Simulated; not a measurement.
**Phonons of HfNiB in the AlB2 type**

Question: is the lattice of HfNiB in the AlB2 type stable, and if so, what are its coupling constant and resistivity?

Program: an electronic-structure code. Level of theory: DFT PBEsol, scalar-relativistic, plane waves, PAW; PAW set soft_1. Results are calculated unless marked as measured.

The structure was built from a prototype and need not be the compound's stable phase.

### 1. The starting structure

Symmetry: P-6m2, No. 187, hexagonal system. The conventional cell has a = 3.540 Å, b = 3.540 Å, c = 3.717 Å, α = 90.00°, β = 90.00°, γ = 120.00°. Nearest to Hf lie 6 B at 2.76 Å and 6 Ni at 2.76 Å. Nearest to B lie 3 Ni at 2.04 Å and 6 Hf at 2.76 Å. Ni has 3 B at 2.04 Å and 6 Hf at 2.76 Å nearest. Farther neighbours are not listed.

Coordinates:

```cif
data_structure
_symmetry_space_group_name_H-M 'P-6m2'
_symmetry_Int_Tables_number 187
_cell_length_a 3.5403
_cell_length_b 3.5403
_cell_length_c 3.7173
_cell_angle_alpha 90.000
_cell_angle_beta 90.000
_cell_angle_gamma 120.000
_cell_volume 40.35
loop_
_atom_site_label
_atom_site_type_symbol
_atom_site_symmetry_multiplicity
_atom_site_Wyckoff_symbol
_atom_site_fract_x
_atom_site_fract_y
_atom_site_fract_z
_atom_site_occupancy
Hf1 Hf 1 a 0.00000 0.00000 0.00000 1
B1 B 1 d 0.33333 0.66667 0.50000 1
Ni1 Ni 1 f 0.66667 0.33333 0.50000 1
```

### 2. A first look on a coarse mesh

One cheap point first: pressure, gap and cost.

input.yaml reads:

```yaml
crystal:
  lattice:
    - [3.54032, 0.0, 0.0]
    - [-1.77016, 3.06601, 0.0]
    - [0.0, 0.0, 3.71734]
  atoms:
    - { symbol: Hf, position: [0.0, 0.0, 0.0] }
    - { symbol: B, position: [0.33333333, 0.66666667, 0.5] }
    - { symbol: Ni, position: [0.66666667, 0.33333333, 0.5] }
kpoints:
  mp_grid: { grid: [6, 6, 6] }
hamiltonian:
  xc: pbesol
  pseudopotentials: { kind: paw, paw: { folder: soft_1 }, xc_functional: pbe }
scf:
  occupations: { method: gaussian, width: 0.1 }
output:
  forces: true
  stress: true
  eigenvalues: true
```

Command:

```console
$ dft run input.yaml --threads 4 --pin off --max-ram 12288MiB --backend cpu --events-out ev --progress --plain --runs-dir out
```

Numbers of over 12 decimals in the logs are rounded to 6 here.

What it wrote:

```text
[the first part of the log is left out]
Entropy (-TS):   -0.017973 eV (-5.991 meV/atom)
Fermi energy:    16.356326 eV
--- Per-component energies (eV) ---
  E_band       = -349.546832
  E_kinetic    = 790.025528
  E_local      = -9698.967442  (includes V_loc(G=0)·N_el)
  E_nonlocal   = -42.697938
  E_hartree    = 4847.034297
  E_xc         = -407.696699
  E_vxc        = -436.404677  (∫ρ·V_xc dr)
  E_paw        = -9270.109081  (= ΣΔE_a)
  E_vpaw       = -655.570445  (= ΣTr[D̂ρ^β])
  E_aug_tail   = 0.001009  (compensation charges beyond the density's cutoff)
  E_ewald      = -7776.847911
  E_core_change = 1.463056  (= ΣΔE_core)
  E_smearing   = -0.017973  (= −TS)
  E_closure    = -0.000000  (closes the sum)
  Σ components = -21557.813153   (vs F -21557.813153, Δ=0.00e0)
--- Forces (eV/Å), atoms counted from 1 ---
  atom   1  Hf    -0.00000000    -0.00000000     0.00000000
  atom   2  B      0.00000000    -0.00000000     0.00000000
  atom   3  Ni    -0.00000000    -0.00000000     0.00000000
  max |Σ_I F_I| component: 9.95e-17 eV/Å
--- Stress (GPa, compression-positive) ---
      -14.456395       0.000000       0.000000
        0.000000     -14.456395       0.000000
        0.000000       0.000000     -15.160990
  P = ⅓ Tr σ = -14.6913 GPa (-146.913 kbar)
--- Band table (eV; the first three rows and the last of 28) ---
  k-point 0: bands = ["-86.8747", "-47.4756", "-47.4756", "-47.2781", "-45.7219", "-14.2778", "-14.2238", "-14.2238", "4.3074", "4.3446", "4.3448", "4.3493", "4.3493", "4.3502", "4.3502", "6.3149", "12.6269", "12.7014", "12.7014", "14.2249", "14.2249", "16.4028", "16.7874", "16.7874", "16.8813", "19.9421", "19.9421", "21.6760", "22.3102"]
  k-point 1: bands = ["-86.8747", "-47.4756", "-47.4756", "-47.2789", "-45.7207", "-14.3043", "-14.2220", "-14.2220", "4.3081", "4.3418", "4.3446", "4.3484", "4.3484", "4.3531", "4.3531", "6.6529", "12.4059", "12.6335", "12.6335", "14.1661", "14.1661", "15.4158", "17.0333", "17.0333", "17.6981", "19.6216", "19.6216", "22.0175", "22.1317"]
  k-point 2: bands = ["-86.8747", "-47.4755", "-47.4755", "-47.2803", "-45.7183", "-14.3567", "-14.2183", "-14.2183", "4.3092", "4.3360", "4.3447", "4.3477", "4.3477", "4.3582", "4.3582", "7.5448", "11.4410", "12.5323", "12.5323", "13.9749", "13.9749", "14.7916", "17.7842", "17.7842", "18.7081", "19.2145", "19.2145", "21.0789", "21.0789"]
  k-point 27: bands = ["-86.8745", "-47.4774", "-47.4773", "-47.2785", "-45.7101", "-14.3629", "-14.3576", "-14.3367", "4.3169", "4.3345", "4.3464", "4.3472", "4.3526", "4.3529", "4.3536", "9.6961", "11.8242", "12.8192", "13.6713", "13.7944", "14.5215", "14.5316", "14.6587", "15.7246", "15.7650", "20.5254", "21.3596", "22.0864", "22.7206"]
```

Run time: 1.2 s. Hardware: 4 threads of Arm Neoverse V2, shared host; peak memory 0.36 GiB.

This run has no spin polarisation, although Ni can carry a moment.

This step gave:

- pressure: -14.69 GPa
- volume per atom: 13.45 Å³/atom
- metallic on mesh: yes
- gap on the k-mesh: 0 eV

The start is at -15 GPa on this mesh and has no gap.

### 3. Rough relaxation

The start is far from rest, so a relaxation with loose thresholds does the first part.

Changes to input.yaml since step 2:

```diff
@@ -20 +20,6 @@
   eigenvalues: true
+relax:
+  adjacent_minimum: "off"
+  f_tol: 0.05
+  max_steps: 80
+  cell: { stress_tol: 0.5 }
```

What it wrote:

```text
[...]
Crystal: 3 atoms, lattice volume = 40.350 Å³
Basis set: ecut = 420 eV, 787 PW (Γ), exchange–correlation on 48×48×50 points (8 copies of the dense FFT grid, shifted against one another)
Bands: 29, of which v1, the nominal top of the filled ones, is band 24 counted from 1 (23 counted from 0)
Symmetry: 12 space group operations
[...]
k-points: 28 of 216 (time reversal used)
[...]
SCF iter   1: F=—  HF=-21559.285559 eV  |F-HF|=—  |Δ(HF+E_count)|=         —  Δρ=2.31e-1  dr2=1.45e1  ethr=3.10e-3  ⟨swp⟩=5.4  Hψ=2894  notcnv=0
[...]
SCF iter  10: F=-21557.813153 eV  HF=-21557.813153 eV  |F-HF|=3.91e-9  |Δ(HF+E_count)|=   2.73e-8  Δρ=4.75e-6  dr2=7.87e-9  ethr=2.13e-10  ⟨swp⟩=9.3  Hψ=4096  notcnv=0
SCF 1 converged in 10 iterations: F = -21557.813153 eV  dr2 = 7.87e-9
[...]
relax step   1: F+E_penalty+E_count = -21557.81315335 eV  Δ(F+E_penalty+E_count) = +0.000e0 eV  max|allowed force component| = 1.850e-17 eV/Å  Δτ_max = 0.0000 Å  P = -14.691 GPa  Ω = 40.350 Å³  (10 SCF iters, dr2 threshold 1.00e-7 eV, accepted)
Crystal: 3 atoms, lattice volume = 36.965 Å³
Basis set: ecut = 420 eV, 725 PW (Γ), exchange–correlation on 48×48×50 points (8 copies of the dense FFT grid, shifted against one another)
[...]
iter 1 solved again at ethr=7.24e-4 eV; its pass at ethr=3.10e-3 eV (dr2=3.40e-1 eV) is discarded
[...]
SCF iter   9: F=-21557.980797 eV  HF=-21557.980797 eV  |F-HF|=3.24e-8  |Δ(HF+E_count)|=   5.93e-8  Δρ=8.41e-6  dr2=2.62e-8  ethr=6.38e-10  ⟨swp⟩=5.8  Hψ=3638  notcnv=0
SCF 2 converged in 9 iterations: F = -21557.980797 eV  dr2 = 2.62e-8
relax step   2: F+E_penalty+E_count = -21557.98079702 eV  Δ(F+E_penalty+E_count) = -1.676e-1 eV  max|allowed force component| = 3.585e-17 eV/Å  Δτ_max = 0.0000 Å  P = +0.390 GPa  Ω = 36.965 Å³  energy of the carried Pulay correction = +1.852e-3 eV  (9 SCF iters, dr2 threshold 3.00e-7 eV, accepted)
Crystal: 3 atoms, lattice volume = 37.025 Å³
[...]
SCF iter   6: F=-21557.980903 eV  HF=-21557.980903 eV  |F-HF|=5.57e-9  |Δ(HF+E_count)|=   1.77e-8  Δρ=3.10e-6  dr2=3.27e-9  ethr=1.00e-10  ⟨swp⟩=3.9  Hψ=3470  notcnv=0
SCF 3 converged in 6 iterations: F = -21557.980903 eV  dr2 = 3.27e-9
relax step   3: F+E_penalty+E_count = -21557.98090294 eV  Δ(F+E_penalty+E_count) = -1.059e-4 eV  max|allowed force component| = 1.542e-16 eV/Å  Δτ_max = 0.0000 Å  P = +0.028 GPa  Ω = 37.025 Å³  energy of the carried Pulay correction = +1.818e-3 eV  (6 SCF iters, dr2 threshold 3.00e-7 eV, accepted)
Basis set: ecut = 420 eV, 725 PW (Γ), exchange–correlation on 48×48×48 points (8 copies of the dense FFT grid, shifted against one another)
[...]
SCF iter   6: F=-21557.979350 eV  HF=-21557.979350 eV  |F-HF|=1.55e-9  |Δ(HF+E_count)|=   1.02e-9  Δρ=1.84e-6  dr2=1.08e-9  ethr=6.38e-12  ⟨swp⟩=5.2  Hψ=3292  notcnv=0
SCF 4 converged in 6 iterations: F = -21557.979350 eV  dr2 = 1.08e-9
relax step   4: F+E_penalty+E_count = -21557.97935031 eV  Δ(F+E_penalty+E_count) = +1.553e-3 eV  max|allowed force component| = 1.203e-16 eV/Å  Δτ_max = 0.0000 Å  P = +0.005 GPa  Ω = 37.025 Å³  stress off target by 2.03e-1 GPa  SCF on the basis re-selected at this cell (its energy is not comparable with the rows above)  (6 SCF iters)
basis re-selected at this cell: Δ(F+E_penalty+E_count) = +1.553e-3 eV, ΔP = -0.024 GPa vs the last step (what re-selecting the basis moved, of the pressure what is left beyond the Pulay correction that the steps carried, after the strain that the cell walked since its last selection, with what the two solves' SCF thresholds leave and, on support functions, any second-order correction that the steps lacked; it is no measure of the basis error at this ecutwfc). The dense FFT grid was sized anew with the basis: this SCF ran on 24×24×24 points, the steps before it on 24×24×25, so part of this shift can come from that change (see relax.cell in the input reference). [rest of the remark cut]
SCF converged after 6 iterations
Free energy (F): -21557.979350 eV
[...]
Internal energy: -21557.957682 eV  (E = F + TS)
E sigma→0 (E₀):  -21557.968516 eV
Entropy (-TS):   -0.021668 eV (-7.223 meV/atom)
Fermi energy:    18.053935 eV
[...]
--- Stress (GPa, compression-positive) ---
        0.108013       0.000000       0.000000
        0.000000       0.108013       0.000000
        0.000000       0.000000      -0.202513
  P = ⅓ Tr σ = 0.0045 GPa (0.045 kbar)
--- Band table (eV; the first three rows and the last of 28) ---
  k-point 0: bands = [... 20 lower, 15.6939, 18.3435, 18.3435, 18.4553, 18.6109, 21.9969, 21.9969, 23.9466, ... 1 higher]
  k-point 1: bands = [... 20 lower, 15.6236, 17.2564, 18.6240, 18.6240, 19.6022, 21.5720, 21.5720, 24.1544, ... 1 higher]
  k-point 2: bands = [... 20 lower, 15.3743, 16.4503, 19.5099, 19.5099, 20.8564, 21.0795, 21.0795, 23.1254, ... 1 higher]
  k-point 27: bands = [... 20 lower, 16.1174, 16.1582, 16.2031, 17.3175, 17.3954, 22.6711, 23.9502, 24.5516, ... 1 higher]
--- Relaxed structure (3 steps of the walk, 3 accepted, 1 SCFs on fresh bases) ---
  F+E_penalty+E_count = -21557.97935031 eV   max|allowed force component| = 1.203e-16 eV/Å   (the final SCF, on the basis selected at the relaxed cell)
  cell:  # Å, volume = 37.0251 Å³
    - [3.478611, 0, 0.0]
    - [-1.739305, 3.012565, 0.0]
    - [0.0, 0.0, 3.533088]
  atoms:
    - { symbol: Hf, position: [0, 0, 0.0] }
    - { symbol: B, position: [0.333333, 0.666667, 0.5] }
    - { symbol: Ni, position: [0.666667, 0.333333, 0.5] }
```

The job ended after 4.4 s (4 threads; peak memory 0.39 GiB).

The steps of the relaxation:

| step | energy less that of the first step (eV) | largest force component (eV/Å) | pressure (GPa) | volume (Å³) |
| --- | --- | --- | --- | --- |
| 1 | 0.0000 | 0.0000 | -14.69 | 40.35 |
| 2 | -0.1676 | 0.0000 | 0.39 | 36.97 |
| 3 | -0.1678 | 0.0000 | 0.03 | 37.03 |
| 4* | -0.1662 | 0.0000 | 0.00 | 37.03 |

Relaxation steps marked * repeat the geometry before them on a plane-wave basis chosen anew for their cell, so energy and pressure can jump there.

Forces are held to the 12 operations that the run works with; a distortion that breaks them can't arise in this run.

| conventional cell, symmetrised | before | after | change |
| --- | --- | --- | --- |
| a (Å) | 3.540 | 3.479 | -1.7 % |
| b (Å) | 3.540 | 3.479 | -1.7 % |
| c (Å) | 3.717 | 3.533 | -5.0 % |
| volume (Å³/atom) | 13.45 | 12.34 | -8.2 % |

The relaxed structure:

```cif
data_structure
_symmetry_space_group_name_H-M 'P 1'
_symmetry_Int_Tables_number 1
_cell_length_a 3.4786
_cell_length_b 3.4786
_cell_length_c 3.5331
_cell_angle_alpha 90.000
_cell_angle_beta 90.000
_cell_angle_gamma 120.000
_cell_volume 37.03
loop_
_atom_site_label
_atom_site_type_symbol
_atom_site_fract_x
_atom_site_fract_y
_atom_site_fract_z
_atom_site_occupancy
Hf1 Hf 0.00000 0.00000 0.00000 1
B2 B 0.33333 0.66667 0.50000 1
Ni3 Ni 0.66667 0.33333 0.50000 1
```

Numbers from this step:

- pressure: 0.004504 GPa
- volume per atom: 12.34 Å³/atom

The largest force is now zero by symmetry and the largest stress component 0.20 GPa.

### 4. Relaxing cell and atoms

The structure is brought to rest under this functional.

input.yaml, the sections that differ from step 3:

```yaml
crystal:
  lattice:
    - [3.4786106905, 0.0, 0.0]
    - [-1.7393053453, 3.0125652279, 0.0]
    - [0.0, 0.0, 3.5330884127]
  atoms:
    - { symbol: Hf, position: [0.0, 0.0, 0.0] }
    - { symbol: B, position: [0.3333333333, 0.6666666667, 0.5] }
    - { symbol: Ni, position: [0.6666666667, 0.3333333333, 0.5] }
kpoints:
  mp_grid: { grid: [9, 9, 8] }
relax:
  adjacent_minimum: "off"
  f_tol: 0.005
  max_steps: 80
  cell: { stress_tol: 0.05 }
# hamiltonian, scf, output: as in step 3
```

What it wrote:

```text
[the first part of the log is left out]
  E_paw        = -9272.249963  (= ΣΔE_a)
  E_vpaw       = -659.992846  (= ΣTr[D̂ρ^β])
  E_aug_tail   = 0.000999  (compensation charges beyond the density's cutoff)
  E_ewald      = -8004.382601
  E_core_change = 1.463056  (= ΣΔE_core)
  E_smearing   = -0.010643  (= −TS)
  E_closure    = 0.000000  (closes the sum)
  Σ components = -21558.030943   (vs F -21558.030943, Δ=0.00e0)
[...]
--- Stress (GPa, compression-positive) ---
        0.004724       0.000000       0.000000
        0.000000       0.004724       0.000000
        0.000000       0.000000       0.009783
  P = ⅓ Tr σ = 0.0064 GPa (0.064 kbar)
--- Band table (eV; the first three rows and the last of 60) ---
[...]
--- Relaxed structure (8 steps of the walk, 7 accepted, 2 SCFs on fresh bases) ---
[...]
cell:  # Å, volume = 36.4441 Å³
    - [3.642378, 3.0226655901095814e-11, 0]
    - [-1.821189, 3.154392, 0]
    - [0, 0, 3.171954]
  atoms:
    - { symbol: Hf, position: [0, 0, 0] }
    - { symbol: B, position: [0.333333, 0.666667, 0.5] }
    - { symbol: Ni, position: [0.666667, 0.333333, 0.5] }
```

Wall time 20 s (4 threads); peak memory 0.44 GiB; 72 s of CPU time.

Relaxation path:

| step | energy less that of the first step (eV) | largest force component (eV/Å) | pressure (GPa) | volume (Å³) |
| --- | --- | --- | --- | --- |
| 1 | 0.0000 | 0.0000 | 0.05 | 37.03 |
| 2 | -0.0031 | 0.0000 | 0.92 | 36.84 |
| 3 | -0.0327 | 0.0000 | 0.88 | 36.60 |
| 4 | -0.0461 | 0.0000 | 0.27 | 36.37 |
| 5 | -0.0417 | 0.0000 | -0.29 | 36.60 |
| 6 | -0.0465 | 0.0000 | 0.01 | 36.43 |
| 7 | -0.0476 | 0.0000 | 0.09 | 36.43 |
| 8 | -0.0476 | 0.0000 | -0.09 | 36.46 |
| 9 | -0.0476 | 0.0000 | 0.01 | 36.44 |
| 10 | -0.0476 | 0.0000 | 0.01 | 36.44 |

The log counts 2 steps on a newly chosen plane-wave basis, not all of them marked here; energy and pressure can jump at such steps. Relaxation step 5 was tried and not accepted.

| conventional cell, symmetrised | before | after | change |
| --- | --- | --- | --- |
| a (Å) | 3.479 | 3.642 | +4.7 % |
| b (Å) | 3.479 | 3.642 | +4.7 % |
| c (Å) | 3.533 | 3.172 | -10.2 % |
| volume (Å³/atom) | 12.34 | 12.15 | -1.6 % |

Final coordinates:

```
Hf B Ni
1.0
     3.64238    0.00000    0.00000
    -1.82119    3.15439    0.00000
     0.00000    0.00000    3.17195
Hf B Ni
1 1 1
Direct
  0.00000 0.00000 0.00000
  0.33333 0.66667 0.50000
  0.66667 0.33333 0.50000
```

Numbers from this step:

| Property | Result |
| --- | --- |
| pressure | 0.006410 GPa |
| volume per atom | 12.15 Å³/atom |

The largest force is now zero by symmetry and the largest stress component 0.0098 GPa.

### 5. Tight relaxation

No force is left; the cell is relaxed once more with another smearing and tight thresholds.

input.yaml, the sections that differ from step 4:

```yaml
crystal:
  lattice:
    - [3.6423784957, 0.0, 0.0]
    - [-1.8211892479, 3.1543923075, 0.0]
    - [0.0, 0.0, 3.1719540341]
  atoms:
    - { symbol: Hf, position: [0.0, 0.0, 0.0] }
    - { symbol: B, position: [0.3333333333, 0.6666666667, 0.5] }
    - { symbol: Ni, position: [0.6666666667, 0.3333333333, 0.5] }
scf:
  occupations: { method: methfessel_paxton, width: 0.2 }
relax:
  adjacent_minimum: "off"
  f_tol: 0.001
  max_steps: 60
  cell: { stress_tol: 0.01 }
# kpoints, hamiltonian, output: as in step 4
```

What it wrote:

```text
[the first part of the log is left out]
  E_paw        = -9272.241836  (= ΣΔE_a)
  E_vpaw       = -659.978083  (= ΣTr[D̂ρ^β])
  E_aug_tail   = 0.000999  (compensation charges beyond the density's cutoff)
  E_ewald      = -8004.270953
  E_core_change = 1.463056  (= ΣΔE_core)
  E_smearing   = -0.000253  (= −TS)
  E_closure    = 0.000000  (closes the sum)
  Σ components = -21558.024941   (vs F -21558.024941, Δ=0.00e0)
[...]
--- Stress (GPa, compression-positive) ---
        0.005458      -0.000000      -0.000000
       -0.000000       0.005458       0.000000
       -0.000000       0.000000      -0.002484
  P = ⅓ Tr σ = 0.0028 GPa (0.028 kbar)
--- Band table (eV; the first three rows and the last of 60) ---
[...]
--- Relaxed structure (2 steps of the walk, 2 accepted, 1 SCFs on fresh bases) ---
[...]
cell:  # Å, volume = 36.4454 Å³
    - [3.642509, 2.886859473000278e-11, 0]
    - [-1.821255, 3.154506, 0]
    - [0, 0.0, 3.171837]
  atoms:
    - { symbol: Hf, position: [0, 0, 0] }
    - { symbol: B, position: [0.333333, 0.666667, 0.5] }
    - { symbol: Ni, position: [0.666667, 0.333333, 0.5] }
```

Wall time 5.5 s (4 threads); peak memory 0.43 GiB.

Little changed from the start: no atom moved by 0.005 Å and no cell edge by 0.1 %.

Numbers from this step:

```yaml
pressure: 0.002811 GPa
```

The largest force is now zero by symmetry and the largest stress component 0.0055 GPa, small enough for phonons.

(Continued in part 2 of 3.)

[Logs are printed without paths, hosts, clocks, repeated set-up lines and the standing remarks that a program may print on its own settings, such as how far it seeks lower states.]

[Hosts, paths, dates, database ids (printed as entryN), source tags and the programs' standing remarks are cut or masked in the printed files.]
